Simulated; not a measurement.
# Sc/GaN/Zr: the effect of an inserted layer, part 6 of 6

The clean Sc/GaN/Zr junction against two with a changed interface. The lower electrode is Sc hcp(0001), the upper one Zr hcp(0001); the barrier is GaN zinc blende(111) (whole bilayers). In the first transport cell, after relaxation, the nearest pair of electrode and barrier is Sc–N at 2.04 Å, along the normal, at the lower face and Zr–Ga at 3.14 Å, at a slant, at the upper one. Added layers are forced onto the same net, whatever their own spacing. All share a net of side 3.32 Å, which strains the lower electrode by +0.0 %, the upper one by +2.8 % and the barrier by +3.2 %, against typed lattice constants near PBE's. The first steps treat the bulk electrodes alone.

PBE DFT, plane waves, PAW files (the session's first sound run).

So far, transmission at the Fermi level (a spin, zone mean): step 5 (transmission over a wide range of energy, inserted clean, atomic planes in the …) 0.00104; step 6 (conductance, inserted clean, atomic planes in the barrier 6) 7.5e-4; step 8 (the open system: T(E), inserted 1 monolayer of Ti at the left face, gap between …) 0.00112; step 9 (conductance, inserted 1 monolayer of Ti at the left face, gap between the …) 9.0e-4.

**10. Relaxation, 15 atoms, inserted 1 monolayer of Hf at the left face**

This step: PBE DFT, plane waves, PAW files.

System of this step: Sc/1 monolayer of Hf/GaN/Zr. The cell holds 15 atoms: 4 Sc, 1 Hf, 3 N, 3 Ga and 4 Zr. Cell: a = 3.320 Å, b = 3.320 Å, c = 44.895 Å, α = 90.0°, β = 90.0°, γ = 120.0°. Vacuum lies along c.

The new interface needs a relaxation of its own, since bond lengths at the faces set the dipole and the overlap. A short slab in vacuum serves: only the barrier and the layers next to it are taken over, and later cells can add or drop layers in the barrier's middle. The dipole correction removes the field that unlike faces would set up across the vacuum.

Input file input.yaml:

```yaml
crystal:
  lattice:
    - [3.32, 0.0, 0.0]
    - [-1.66, 2.8752043406, 0.0]
    - [0.0, 0.0, 44.8945224585]
  atoms:
    - { symbol: Sc, position: [0.0, 0.0, 0.1781954582] }
    - { symbol: Sc, position: [0.33333333, 0.66666667, 0.2356634935] }
    - { symbol: Sc, position: [0.0, 0.0, 0.2931315287] }
    - { symbol: Sc, position: [0.33333333, 0.66666667, 0.350599564] }
    - { symbol: Hf, position: [0.66666667, 0.33333333, 0.4158293049] }
    - { symbol: "N", position: [0.66666667, 0.33333333, 0.47173813] }
    - { symbol: Ga, position: [0.0, 0.0, 0.4860397983] }
    - { symbol: "N", position: [0.0, 0.0, 0.5289448032] }
    - { symbol: Ga, position: [0.33333333, 0.66666667, 0.5432464715] }
    - { symbol: "N", position: [0.33333333, 0.66666667, 0.5861514765] }
    - { symbol: Ga, position: [0.66666667, 0.33333333, 0.6004531448] }
    - { symbol: Zr, position: [0.0, 0.0, 0.652435517] }
    - { symbol: Zr, position: [0.66666667, 0.33333333, 0.7088918586] }
    - { symbol: Zr, position: [0.0, 0.0, 0.7653482002] }
    - { symbol: Zr, position: [0.66666667, 0.33333333, 0.8218045418] }
kpoints:
  mp_grid: { grid: [8, 8, 1] }
scf:
  occupations: { method: fermi_dirac, width: 0.1 }
  max_iter: 150
hamiltonian:
  xc: pbe
efield:
  axis: 3
  dipole_correction: true
relax:
  f_tol: 0.04
  max_steps: 60
output:
  forces: true
```

On the command line:

```console
$ dft run input.yaml --threads 4 --pin off --max-ram 12288MiB --backend cpu --events-out ev --progress --plain --runs-dir out
```

Numbers of over 12 decimals in the logs are rounded to 6 here.

The log of the run:

```text
[...]
Crystal: 15 atoms, lattice volume = 428.549 Å³
Basis set: ecut = 420 eV, 8491 PW (Γ), exchange–correlation on 48×48×640 points (8 copies of the dense FFT grid, shifted against one another)
Bands: 104, of which v1, the nominal top of the filled ones, is band 86 counted from 1 (85 counted from 0)
Symmetry: 6 space group operations
[...]
- { symbol: Ga, position: [0.333333, 0.666667, 0.537312] }
    - { symbol: N, position: [0.333333, 0.666667, 0.580490] }
    - { symbol: Ga, position: [0.666667, 0.333333, 0.597149] }
[...]
- { symbol: Zr, position: [0.666667, 0.333333, 0.707111] }
    - { symbol: Zr, position: [-1.615243773933623e-17, -3.207310957558176e-17, 0.765795] }
    - { symbol: Zr, position: [0.666667, 0.333333, 0.818785] }
[key lines of the parts left out:]
SCF converged after 7 iterations
Free energy (F): -53501.440381 eV
Fermi energy:    6.818798 eV
Dipole field:    D = -0.011185 V/Å  (p = -0.026490 e·Å, saw-weighted, corrected)
Work function:   Φ+ = 4.0803 eV   Φ− = 3.5783 eV
```

It took 75 s on 4 threads of Arm Neoverse V2, shared host; peak memory 1.3 GiB.

Step by step:

```
step  energy less that of the first step (eV)  largest force component (eV/Å)
   1                                   0.0000                          1.9002
   2                                  -0.8070                          0.9407
   3                                  -0.9377                          1.7801
   4                                  -1.0776                          0.2018
   5                                  -1.0875                          0.0937
   6                                  -1.0885                          0.0449
   7                                  -1.0887                          0.0228
```

Forces are held to the 6 operations that the run works with; a distortion that breaks them can't arise in this run.

The atoms that moved most (Å):

```
atom     dx     dy      dz  length
 Sc4  0.000  0.000   0.475   0.475
 Sc1  0.000  0.000   0.434   0.434
 Sc3  0.000  0.000   0.366   0.366
 Sc2  0.000  0.000   0.357   0.357
  N6  0.000  0.000  -0.309   0.309
 Ga7  0.000  0.000  -0.303   0.303
  N8  0.000  0.000  -0.295   0.295
 Ga9  0.000  0.000  -0.266   0.266
```

The largest force component on a free atom ends at 0.023 eV/Å. At one or more of this run's solves the program warned of density in the dipole ramp over its bound, where dipole, forces and levels can be off.

**11. The open system: T(E), inserted 1 monolayer of Hf at the left face, gap between the electrodes 13.07 Å**

This step: PBE DFT, plane waves, PAW files; ballistic transmission by layer matching between semi-infinite leads.

System of this step: Sc/1 monolayer of Hf/GaN/Zr. The cell holds 29 atoms: 11 Sc, 1 Hf, 3 N, 3 Ga and 11 Zr. Cell: a = 3.320 Å, b = 3.320 Å, c = 78.354 Å, α = 90.0°, β = 90.0°, γ = 120.0°. Regions: left electrode, 11 atoms (11 Sc); barrier, 7 atoms (1 Hf, 3 N and 3 Ga); right electrode, 11 atoms (11 Zr). Vacuum lies along c.

A wide window again for the changed junction, to set beside the clean one.

Input file input.yaml:

```yaml
crystal:
  lattice:
    - [3.32, 0.0, 0.0]
    - [-1.66, 2.8752043406, 0.0]
    - [0.0, 0.0, 78.3539812534]
  atoms:
    - { symbol: Sc, position: [0.33333333, 0.66666667, 0.0893381534] }
    - { symbol: Sc, position: [0.0, 0.0, 0.12241272] }
    - { symbol: Sc, position: [0.33333333, 0.66666667, 0.1554872865] }
    - { symbol: Sc, position: [0.0, 0.0, 0.188561853] }
    - { symbol: Sc, position: [0.33333333, 0.66666667, 0.2216364195] }
    - { symbol: Sc, position: [0.0, 0.0, 0.254710986] }
    - { symbol: Sc, position: [0.33333333, 0.66666667, 0.2877855525] }
    - { symbol: Sc, position: [0.0, 0.0, 0.320860119] }
    - { symbol: Sc, position: [0.33333333, 0.66666667, 0.3539346855] }
    - { symbol: Sc, position: [0.0, 0.0, 0.387009252] }
    - { symbol: Sc, position: [0.33333333, 0.66666667, 0.4213184139] }
    - { symbol: Hf, position: [0.66666667, 0.33333333, 0.4544648129] }
    - { symbol: "N", position: [0.66666667, 0.33333333, 0.4807230586] }
    - { symbol: Ga, position: [0.0, 0.0, 0.4889912138] }
    - { symbol: "N", position: [0.0, 0.0, 0.5136809081] }
    - { symbol: Ga, position: [0.33333333, 0.66666667, 0.5222421271] }
    - { symbol: "N", position: [0.33333333, 0.66666667, 0.5469818061] }
    - { symbol: Ga, position: [0.66666667, 0.33333333, 0.5565267977] }
    - { symbol: Zr, position: [0.0, 0.0, 0.5881681838] }
    - { symbol: Zr, position: [0.66666667, 0.33333333, 0.619531465] }
    - { symbol: Zr, position: [0.0, 0.0, 0.6518792852] }
    - { symbol: Zr, position: [0.66666667, 0.33333333, 0.6842271054] }
    - { symbol: Zr, position: [0.0, 0.0, 0.7165749255] }
    - { symbol: Zr, position: [0.66666667, 0.33333333, 0.7489227457] }
    - { symbol: Zr, position: [0.0, 0.0, 0.7812705659] }
    - { symbol: Zr, position: [0.66666667, 0.33333333, 0.813618386] }
    - { symbol: Zr, position: [0.0, 0.0, 0.8459662062] }
    - { symbol: Zr, position: [0.66666667, 0.33333333, 0.8783140264] }
    - { symbol: Zr, position: [0.0, 0.0, 0.9106618466] }
kpoints:
  mp_grid: { grid: [12, 12, 1] }
scf:
  occupations: { method: fermi_dirac, width: 0.1 }
  max_iter: 150
hamiltonian:
  xc: pbe
output:
  transmission:
    kmesh: [12, 12]
    e_range: [-3, 3]
    de: 0.1
    leads: [[4, 6], [23, 25]]
  dos: { projected: true, e_range: [-6, 5], de: 0.05 }
  write_potential: true
  write_density: true
  volumetric_format: npy
```

The log of the run:

```text
[...]
Crystal: 29 atoms, lattice volume = 747.942 Å³
Basis set: ecut = 420 eV, 14877 PW (Γ)
Bands: 200, of which v1, the nominal top of the filled ones, is band 167 counted from 1 (166 counted from 0)
Symmetry: 6 space group operations
[...]
k-points: 19 of 144 (time reversal used)
[...]
--- Transmission ---
  basis      : 85 plane waves across, 75 finite elements along
  points     : 19, standing for a mesh of 12 x 12
[...]
channels       : 1.416667e0 a spin
[...]
slowest decay  : 0.0876 /Å at (0.3333, 0.3333)
[...]
channels       : 7.777778e-1 a spin
[...]
slowest decay  : 0.0810 /Å at (0.2500, 0.1667)
  junction   : crystal 0 to crystal 1, 19.36 to 55.58 Å
    transmission   : 1.285553e-3 a spin
[...]
[key lines of the parts left out:]
SCF converged after 12 iterations
Free energy (F): -97739.127106 eV
Fermi energy:    9.181192 eV
```

Wall time 6 min (4 threads); peak memory 4.9 GiB; 21 min of CPU time.

At the Fermi level the transmission is 0.0013, as a zone mean for one spin on this coarse mesh. In the worse lead the potential repeats within 49 meV, which the program flags as too much for a lead, so G carries that doubt.

**12. Conductance, inserted 1 monolayer of Hf at the left face, gap between the electrodes 13.07 Å**

The conductance of the changed junction, on the mesh and energies of the first conductance run.

Edit input.yaml of step 11 so:

```diff
@@ -44,9 +44,5 @@
   transmission:
-    kmesh: [12, 12]
-    e_range: [-3, 3]
-    de: 0.1
+    kmesh: [30, 30]
+    e_range: [-0.26, 0.27]
+    de: 0.0375
     leads: [[4, 6], [23, 25]]
-  dos: { projected: true, e_range: [-6, 5], de: 0.05 }
-  write_potential: true
-  write_density: true
-  volumetric_format: npy
```

The log of the run:

```text
[...]
Crystal: 29 atoms, lattice volume = 747.942 Å³
Basis set: ecut = 420 eV, 14877 PW (Γ)
Bands: 200, of which v1, the nominal top of the filled ones, is band 167 counted from 1 (166 counted from 0)
Symmetry: 6 space group operations
[...]
k-points: 19 of 144 (time reversal used)
[...]
channels       : 1.433333e0 a spin
[...]
slowest decay  : 0.0292 /Å at (0.3333, 0.3000)
[...]
filled         : 44.3 meV under the level at which it is neutral
    channels       : 6.444444e-1 a spin
[...]
slowest decay  : 0.0136 /Å at (0.1333, 0.0667)
  junction   : crystal 0 to crystal 1, 19.36 to 55.58 Å
    transmission   : 1.055053e-3 a spin
[...]
resistance     : 9.1509e-1 Ω µm² beyond half of each lead's own
[key lines of the parts left out:]
SCF converged after 12 iterations
Free energy (F): -97739.127106 eV
Fermi energy:    9.181192 eV
```

The job ended after 9.8 min (4 threads; peak memory 4.1 GiB).

G = 1.1e12 S/m² (1/G = 0.916 Ω µm²), 1.7 times the clean junction, a change inside the error estimates. The largest error estimate is 73 %, from the leads' potential steps. In the worse lead the potential repeats within 49 meV, which the program flags as too much for a lead, so G carries that doubt.

**13. The runs side by side**

This step: Conductance with and without an inserted layer.

No new run: the results side by side.

Ladder, by row:

```
                             level        run  G (S/m²)  resistance beyond half of each lead's own (Ω µm²)  core seconds
                             clean  converged   6.31e11                                              1.583          1436
1 monolayer of Ti at the left face  converged   7.72e11                                              1.294          1633
1 monolayer of Hf at the left face  converged   1.09e12                                             0.9151          1757
```

**14. A repeat with changed settings**

This step: PBE DFT, plane waves, PAW files; ballistic transmission by layer matching between semi-infinite leads; changed: output.transmission.leads = null, output.transmission.e_range = [-5, 2], output.transmission.de = 0.05.

System of this step: Sc/GaN/Zr. The cell holds 28 atoms: 11 Sc, 3 N, 3 Ga and 11 Zr. Its edges and angles: a = 3.320 Å, b = 3.320 Å, c = 75.622 Å, α = 90.0°, β = 90.0°, γ = 120.0°. Regions: left electrode, 11 atoms (11 Sc); barrier, 6 atoms (3 N and 3 Ga); right electrode, 11 atoms (11 Zr). Vacuum lies along c.

This run repeats an earlier one, its twin (the spectrum run, 6 atomic planes between the electrodes, clean), with three settings changed (output.transmission.e_range, output.transmission.de, output.transmission.leads; files written aside). It is meant to test what the energy window and step decide and whether the program finds a usable lead, or takes the one named. Where the input is shown as a difference, that is against the step before, not the twin.

Input file input.yaml:

```yaml
crystal:
  lattice:
    - [3.32, 0.0, 0.0]
    - [-1.66, 2.8752043406, 0.0]
    - [0.0, 0.0, 75.6221840028]
  atoms:
    - { symbol: Sc, position: [0.33333333, 0.66666667, 0.0925654303] }
    - { symbol: Sc, position: [0.0, 0.0, 0.1268347918] }
    - { symbol: Sc, position: [0.33333333, 0.66666667, 0.1611041534] }
    - { symbol: Sc, position: [0.0, 0.0, 0.1953735149] }
    - { symbol: Sc, position: [0.33333333, 0.66666667, 0.2296428764] }
    - { symbol: Sc, position: [0.0, 0.0, 0.263912238] }
    - { symbol: Sc, position: [0.33333333, 0.66666667, 0.2981815995] }
    - { symbol: Sc, position: [0.0, 0.0, 0.3324509611] }
    - { symbol: Sc, position: [0.33333333, 0.66666667, 0.3667203226] }
    - { symbol: Sc, position: [0.0, 0.0, 0.4009896841] }
    - { symbol: Sc, position: [0.33333333, 0.66666667, 0.4353206988] }
    - { symbol: "N", position: [0.33333333, 0.66666667, 0.4622612938] }
    - { symbol: Ga, position: [0.66666667, 0.33333333, 0.4706993168] }
    - { symbol: "N", position: [0.66666667, 0.33333333, 0.4965234323] }
    - { symbol: Ga, position: [0.0, 0.0, 0.5050156213] }
    - { symbol: "N", position: [0.0, 0.0, 0.5308835503] }
    - { symbol: Ga, position: [0.33333333, 0.66666667, 0.5405231748] }
    - { symbol: Zr, position: [0.66666667, 0.33333333, 0.573333198] }
    - { symbol: Zr, position: [0.33333333, 0.66666667, 0.6057873116] }
    - { symbol: Zr, position: [0.66666667, 0.33333333, 0.6393036736] }
    - { symbol: Zr, position: [0.33333333, 0.66666667, 0.6728200356] }
    - { symbol: Zr, position: [0.66666667, 0.33333333, 0.7063363976] }
    - { symbol: Zr, position: [0.33333333, 0.66666667, 0.7398527597] }
    - { symbol: Zr, position: [0.66666667, 0.33333333, 0.7733691217] }
    - { symbol: Zr, position: [0.33333333, 0.66666667, 0.8068854837] }
    - { symbol: Zr, position: [0.66666667, 0.33333333, 0.8404018457] }
    - { symbol: Zr, position: [0.33333333, 0.66666667, 0.8739182077] }
    - { symbol: Zr, position: [0.66666667, 0.33333333, 0.9074345697] }
kpoints:
  mp_grid: { grid: [12, 12, 1] }
scf:
  occupations: { method: fermi_dirac, width: 0.1 }
  max_iter: 150
hamiltonian:
  xc: pbe
output:
  transmission: { kmesh: [12, 12], e_range: [-5, 2], de: 0.05 }
  dos: { projected: true, e_range: [-6, 5], de: 0.05 }
  write_potential: true
  write_density: true
  volumetric_format: npy
```

The log of the run:

```text
[...]
Crystal: 28 atoms, lattice volume = 721.865 Å³
Basis set: ecut = 420 eV, 14317 PW (Γ)
Bands: 185, of which v1, the nominal top of the filled ones, is band 154 counted from 1 (153 counted from 0)
Symmetry: 6 space group operations
[...]
k-points: 19 of 144 (time reversal used)
[...]
SCF iter   1: F=—  HF=-82018.376550 eV  |F-HF|=—  |Δ(HF+E_count)|=         —  Δρ=9.70e-3  dr2=4.09e2  ethr=1.77e-3  ⟨swp⟩=9.1  Hψ=15790  notcnv=0
[...]
SCF iter  11: F=-82018.077734 eV  HF=-82018.077734 eV  |F-HF|=2.59e-8  |Δ(HF+E_count)|=   9.85e-9  Δρ=7.76e-7  dr2=3.19e-8  ethr=3.26e-11  ⟨swp⟩=17.2  Hψ=9381  notcnv=0
SCF 1 converged in 11 iterations: F = -82018.077734 eV  dr2 = 3.19e-8
[...]
transmission: 322 of 3211 steps passed
transmission: 643 of 3211 steps passed
[...]
transmission: 3211 of 3211 steps passed
[...]
SCF converged after 11 iterations
Free energy (F): -82018.077734 eV
[...]
Internal energy: -82016.931134 eV  (E = F + TS)
E sigma→0 (E₀):  -82017.504434 eV
Entropy (-TS):   -1.146600 eV (-40.950 meV/atom)
Fermi energy:    8.871216 eV
[...]
--- Band table (eV; the first three rows and the last of 19) ---
  k-point 0: bands = [... 150 lower, 9.4774, 9.4996, 9.4996, 9.5076, 9.5132, 9.5132, 9.6123, 9.6123, ... 27 higher]
  k-point 1: bands = [... 150 lower, 9.3375, 9.3713, 9.4430, 9.4994, 9.5319, 9.5362, 9.5787, 9.5890, ... 27 higher]
  k-point 2: bands = [... 150 lower, 9.0281, 9.0664, 9.1297, 9.2911, 9.3253, 9.4069, 9.4948, 9.5048, ... 27 higher]
  k-point 18: bands = [... 150 lower, 8.4381, 8.4677, 8.4710, 8.4736, 8.5952, 8.6379, 8.8291, 8.8529, ... 27 higher]
--- Transmission ---
  basis      : 85 plane waves across, 120 finite elements along
  points     : 19, standing for a mesh of 12 x 12
[...]
channels       : 1.416667e0 a spin
[...]
slowest decay  : 0.0876 /Å at (0.3333, 0.3333)
[...]
channels       : 7.777778e-1 a spin
[...]
slowest decay  : 0.0810 /Å at (0.2500, 0.1667)
  junction   : crystal 0 to crystal 1, 20.56 to 52.85 Å
    transmission   : 1.035761e-3 a spin
[...]
junction   : crystal 0 to crystal 0, 20.56 to 90.99 Å
    transmission   : 3.188495e-12 a spin
[...]
junction   : crystal 1 to crystal 0, 57.91 to 90.99 Å
    transmission   : 1.131039e-11 a spin
[...]
junction   : crystal 1 to crystal 1, 57.91 to 128.47 Å
    transmission   : 1.881312e-12 a spin
[...]
```

Elapsed: 9 min, on 4 threads; peak memory 4.3 GiB.

This number moved little. The transmission at the Fermi level, both spins, is 0.00207 against 0.00207 in the twin: no change within 1 %, at 1.7 times the CPU time.

The two runs compared:

```
                                           quantity   this run  sound run  difference
transmission at the Fermi level (a spin, zone mean)  0.0010358  0.0010358    -1.4e-10
```

**15. Results**

* conductance, clean: 6.3e11 S/m²
* conductance, 1 monolayer of Ti at the left face: 7.7e11 S/m²
* conductance, 1 monolayer of Hf at the left face: 1.1e12 S/m²

**Reading.** With 1 monolayer of Ti at the left face the conductance is 1.2 times that of the clean junction, a change inside the error estimates. With 1 monolayer of Hf at the left face the conductance is 1.7 times that of the clean junction, a change inside the error estimates. The program's largest error estimate on these conductances is 73 %, from the leads' potential steps, in the run that gave 1.1e12 S/m². In 2 of these 3 runs a lead's potential steps by more than 25 meV, which the program flags as too much. No spin-orbit coupling, phonons, disorder or image charges enter; the interfaces are ordered, one cell wide and lattice-matched by strain. Semilocal gaps are too small, which can bring a band edge of the barrier nearer to the Fermi level than it is.

[Logs are printed without paths, hosts, clocks, repeated set-up lines and the standing remarks that a program may print on its own settings, such as how far it seeks lower states.]

[Hosts, paths, dates, database ids (printed as entryN), source tags and the programs' standing remarks are cut or masked in the printed files.]
